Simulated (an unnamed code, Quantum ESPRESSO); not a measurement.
# Hf3FeO8 in the doped fluorite structure: Hubbard U from linear response

Aim: a Hubbard U for Hf and Fe in Hf3FeO8 in the doped fluorite structure from linear response.

Program: Quantum ESPRESSO 7.5. Level of theory: functionals named at each step; plane waves, U on orthogonalised atomic orbitals unless named otherwise, collinear spin, no spin–orbit coupling. Results are calculated unless marked as measured.

Most raw output is cut from this account.

## (1) The starting structure

It takes space group Pm-3m (No. 221, cubic). The conventional cell has a = 4.999 Å, b = 4.999 Å, c = 4.999 Å, α = 90.00°, β = 90.00°, γ = 90.00°. Nearest to Fe lie 8 O at 2.15 Å. Nearest to Hf lie 8 O at 2.17 Å. Nearest to O lie 1 Fe at 2.15 Å and 3 Hf at 2.17 Å. doped fluorite prototype, lattice typed by the model. Farther neighbours and most contacts between anions are not listed.

This cell was built for the study (doped fluorite prototype, lattice typed by the model), not taken from an experiment.

The cell was relaxed beforehand in the unnamed code under PBEsol, from parallel moments.

## (2) Choosing the state

The response depends on the magnetic state, so a state is chosen first, with a typed U.

One start converged, under PBEsol with U = 2.7 eV on Hf d and U = 4.05 eV on Fe d, ortho-atomic projectors, Quantum ESPRESSO with GBRV potentials.

The input, pw.in:

```
&control
  calculation = 'scf'
  prefix = 'pw'
  outdir = './tmp/'
  pseudo_dir = './pseudo/'
  verbosity = 'low'
/
&system
  ibrav = 0
  nat = 12
  ntyp = 3
  ecutwfc = 45
  ecutrho = 360
  nbnd = 64
  occupations = 'smearing'
  smearing = 'fd'
  degauss = 0.00367493
  nspin = 2
  starting_magnetization(2) = 0.2500
/
&electrons
  conv_thr = 3.0e-08
  electron_maxstep = 120
  mixing_beta = 0.3
  mixing_mode = 'plain'
/
ATOMIC_SPECIES
  Hf 178.4900 Hf.upf
  Fe 55.8450 Fe.upf
  O 15.9990 O.upf
CELL_PARAMETERS angstrom
  4.99868374 0.00000000 0.00000000
  0.00000000 4.99868374 0.00000000
  0.00000000 0.00000000 4.99868374
ATOMIC_POSITIONS crystal
  Hf 0.00000000 0.50000000 0.50000000
  Hf 0.50000000 0.00000000 0.50000000
  Hf 0.50000000 0.50000000 0.00000000
  Fe 0.00000000 0.00000000 0.00000000
  O 0.24832363 0.24832363 0.24832363
  O 0.75167637 0.75167637 0.24832363
  O 0.75167637 0.24832363 0.75167637
  O 0.24832363 0.75167637 0.75167637
  O 0.24832363 0.24832363 0.75167637
  O 0.75167637 0.75167637 0.75167637
  O 0.24832363 0.75167637 0.24832363
  O 0.75167637 0.24832363 0.24832363
K_POINTS automatic
  4 4 4 0 0 0
HUBBARD {ortho-atomic}
U Hf-5d 2.7
U Fe-3d 4.05
```

Started as:

```sh
$ OMP_NUM_THREADS=1 mpirun -n 16 pw.x -nk 16 -in pw.in > pw.out
```

Elapsed: 73 s, on 16 MPI ranks of Arm Neoverse N1, shared host; peak memory 2.6 GiB; 17 min of CPU time.

Spin moment in the sphere by atom:

```tsv
atom	spin moment in the sphere (μB)
Fe1	3.99
Hf2	0.01
Hf3	0.01
Hf4	0.01
O5	0.00
O6	0.00
O7	0.00
O8	0.00
O9	0.00
O10	0.00
O11	0.00
O12	0.00
```

## (3) Reference state for the response (PBEsol, q = 0 alone, QE, GBRV)

The response needs a tightly converged ground state with the Hubbard machinery on and a vanishing or chosen U.

The potential files are GBRV's for PBEsol; pw.x takes the functional from them.

Edit pw.in of step 2 so:

```diff
@@ -14,2 +14,3 @@
   nbnd = 64
+  force_symmorphic = .true.
   occupations = 'smearing'
@@ -18,6 +19,6 @@
   nspin = 2
-  starting_magnetization(2) = 0.2500
+  starting_magnetization(2) = 0.2750
 /
 &electrons
-  conv_thr = 3.0e-08
+  conv_thr = 3.0e-11
   electron_maxstep = 120
@@ -50,3 +51,3 @@
 HUBBARD {ortho-atomic}
-U Hf-5d 2.7
-U Fe-3d 4.05
+U Hf-5d 1e-08
+U Fe-3d 1e-08
```

Elapsed: 2.2 min, on 16 MPI ranks; peak memory 2.7 GiB; 32 min of CPU time.

This step gave:

- net moment: 0.37 μB
- final state: ferromagnetic
- largest moment: 0.51 μB

The largest moment is 0.51 μB here against 3.99 μB in the state chosen above, so the response is measured on a state that differs from it.

## (4) PBEsol, q = 0 alone, QE, GBRV

The cheapest recipe shifts the site in the one cell. hp.x does this by perturbation theory on a saved ground state with a vanishing U.

The input, hp.in:

```
&inputhp
  prefix = 'pw'
  outdir = './tmp/'
  nq1 = 1, nq2 = 1, nq3 = 1
  conv_thr_chi = 1.0e-06
  iverbosity = 2
/
```

Started as:

```sh
$ OMP_NUM_THREADS=1 mpirun -n 16 hp.x -nk 16 -in hp.in > hp.out
```

The job ended after 21 min (16 MPI ranks; peak memory 4.2 GiB).

Bare and screened response, and U:

```tsv
site	electrons	χ₀ (1/eV)	χ (1/eV)	U (eV)
Hf (site 1 of hp.x)	1.896	-0.2507	-0.1441	2.95
Hf (site 2 of hp.x)	1.896	-0.2507	-0.1441	2.95
Hf (site 3 of hp.x)	1.896	-0.2507	-0.1441	2.95
Fe (site 4 of hp.x)	6.159	-0.7812	-0.09802	8.92
```

For Hf the on-site elements alone give 1/χ₀ − 1/χ = 2.95 eV, and the program reports 2.95 eV from the full matrices.

U on Hf is 2.95 eV. All images of the site are shifted together here, so the value is not converged.

The response is measured on a state that is ferromagnetic, 0.5 μB.

## (5) SCF at the computed U (PBEsol+U (2.95/8.92 eV, computed), QE, GBRV)

A last run at the computed value shows what it does to the state.

Edit pw.in of step 3 so:

```diff
@@ -14,3 +14,2 @@
   nbnd = 64
-  force_symmorphic = .true.
   occupations = 'smearing'
@@ -22,3 +21,3 @@
 &electrons
-  conv_thr = 3.0e-11
+  conv_thr = 3.0e-08
   electron_maxstep = 120
@@ -51,3 +50,3 @@
 HUBBARD {ortho-atomic}
-U Hf-5d 1e-08
-U Fe-3d 1e-08
+U Hf-5d 2.95
+U Fe-3d 8.92
```

Started as:

```sh
$ OMP_NUM_THREADS=1 mpirun -n 16 pw.x -nk 16 -in pw.in > pw.out
```

The job ended after 57 s (16 MPI ranks; peak memory 2.7 GiB; 14 min of CPU time).

Read from the output:

```yaml
net_moment: 4.47 μB
final_state: ferromagnetic
largest_moment: 4.234 μB
```

## (6) Reference state for the response (PBEsol, q-mesh 2×2×2, with V, QE, GBRV)

Edit pw.in of step 5 so:

```diff
@@ -14,2 +14,3 @@
   nbnd = 64
+  force_symmorphic = .true.
   occupations = 'smearing'
@@ -21,3 +22,3 @@
 &electrons
-  conv_thr = 3.0e-08
+  conv_thr = 3.0e-11
   electron_maxstep = 120
@@ -50,3 +51,13 @@
 HUBBARD {ortho-atomic}
-U Hf-5d 2.95
-U Fe-3d 8.92
+V Hf-5d Hf-5d 1 1 1e-08
+V Hf-5d Hf-5d 2 2 1e-08
+V Hf-5d Hf-5d 3 3 1e-08
+V Fe-3d Fe-3d 4 4 1e-08
+V O-2p O-2p 5 5 1e-08
+V O-2p O-2p 6 6 1e-08
+V O-2p O-2p 7 7 1e-08
+V O-2p O-2p 8 8 1e-08
+V O-2p O-2p 9 9 1e-08
+V O-2p O-2p 10 10 1e-08
+V O-2p O-2p 11 11 1e-08
+V O-2p O-2p 12 12 1e-08
```

Wall time 2.3 min (16 MPI ranks); peak memory 3 GiB.

Read from the output:

| Item | Value |
| --- | --- |
| net moment | 0.37 μB |
| final state | ferromagnetic |
| largest moment | 0.51 μB |

The largest moment is 0.51 μB here against 3.99 μB in the state chosen above, so the response is measured on a state that differs from it.

## (7) PBEsol, q-mesh 2×2×2, with V, QE, GBRV

With the ligand p shell among the responding shells, the off-diagonal response gives the inter-site V too, and the on-site U can change with the larger space. hp.x does this by perturbation theory on a saved ground state with a vanishing U.

The input, hp.in:

```
&inputhp
  prefix = 'pw'
  outdir = './tmp/'
  nq1 = 2, nq2 = 2, nq3 = 2
  conv_thr_chi = 1.0e-06
  iverbosity = 2
/
```

Started as:

```sh
$ OMP_NUM_THREADS=1 mpirun -n 16 hp.x -nk 16 -in hp.in > hp.out
```

Wall time 3.7 h (16 MPI ranks); peak memory 4.9 GiB.

The run was stopped unfinished when the time set aside for it ran out, so what it printed is not taken as a result.

## (8) Results

```json
{"U(Hf)": "2.95 eV"}
```

What this shows: Linear response puts U for Hf in Hf3FeO8 in the doped fluorite structure at 3.0 eV (PBEsol, q = 0 alone, QE, GBRV); no second recipe is at hand, so this account does not test its convergence. With q = 0 alone hp.x shifts all images of a site together, so that value is not converged. The response was measured on a state whose moment differs from the one chosen first, and U belongs to that state. The magnetic states on which the responses were measured: ferromagnetic, 0.5 μB; 1 start finished among the 1 run to choose the order. The cell was built from a prototype and relaxed; a distortion that needs a larger cell, or another structure that the compound may prefer, is not captured.

[Logs and program files are shortened in this print: banners, set-up blocks, solver, clock and traceback lines can be left out without a mark of their own.]

[Logs are printed without paths, hosts, clocks, repeated set-up lines and the standing remarks that a program may print on its own settings, such as how far it seeks lower states.]

[Hosts, paths, dates, database ids (printed as entryN), source tags and the programs' standing remarks are cut or masked in the printed files.]

[Where a cell is said to come from a database of computed structures, the database is the Materials Project.]
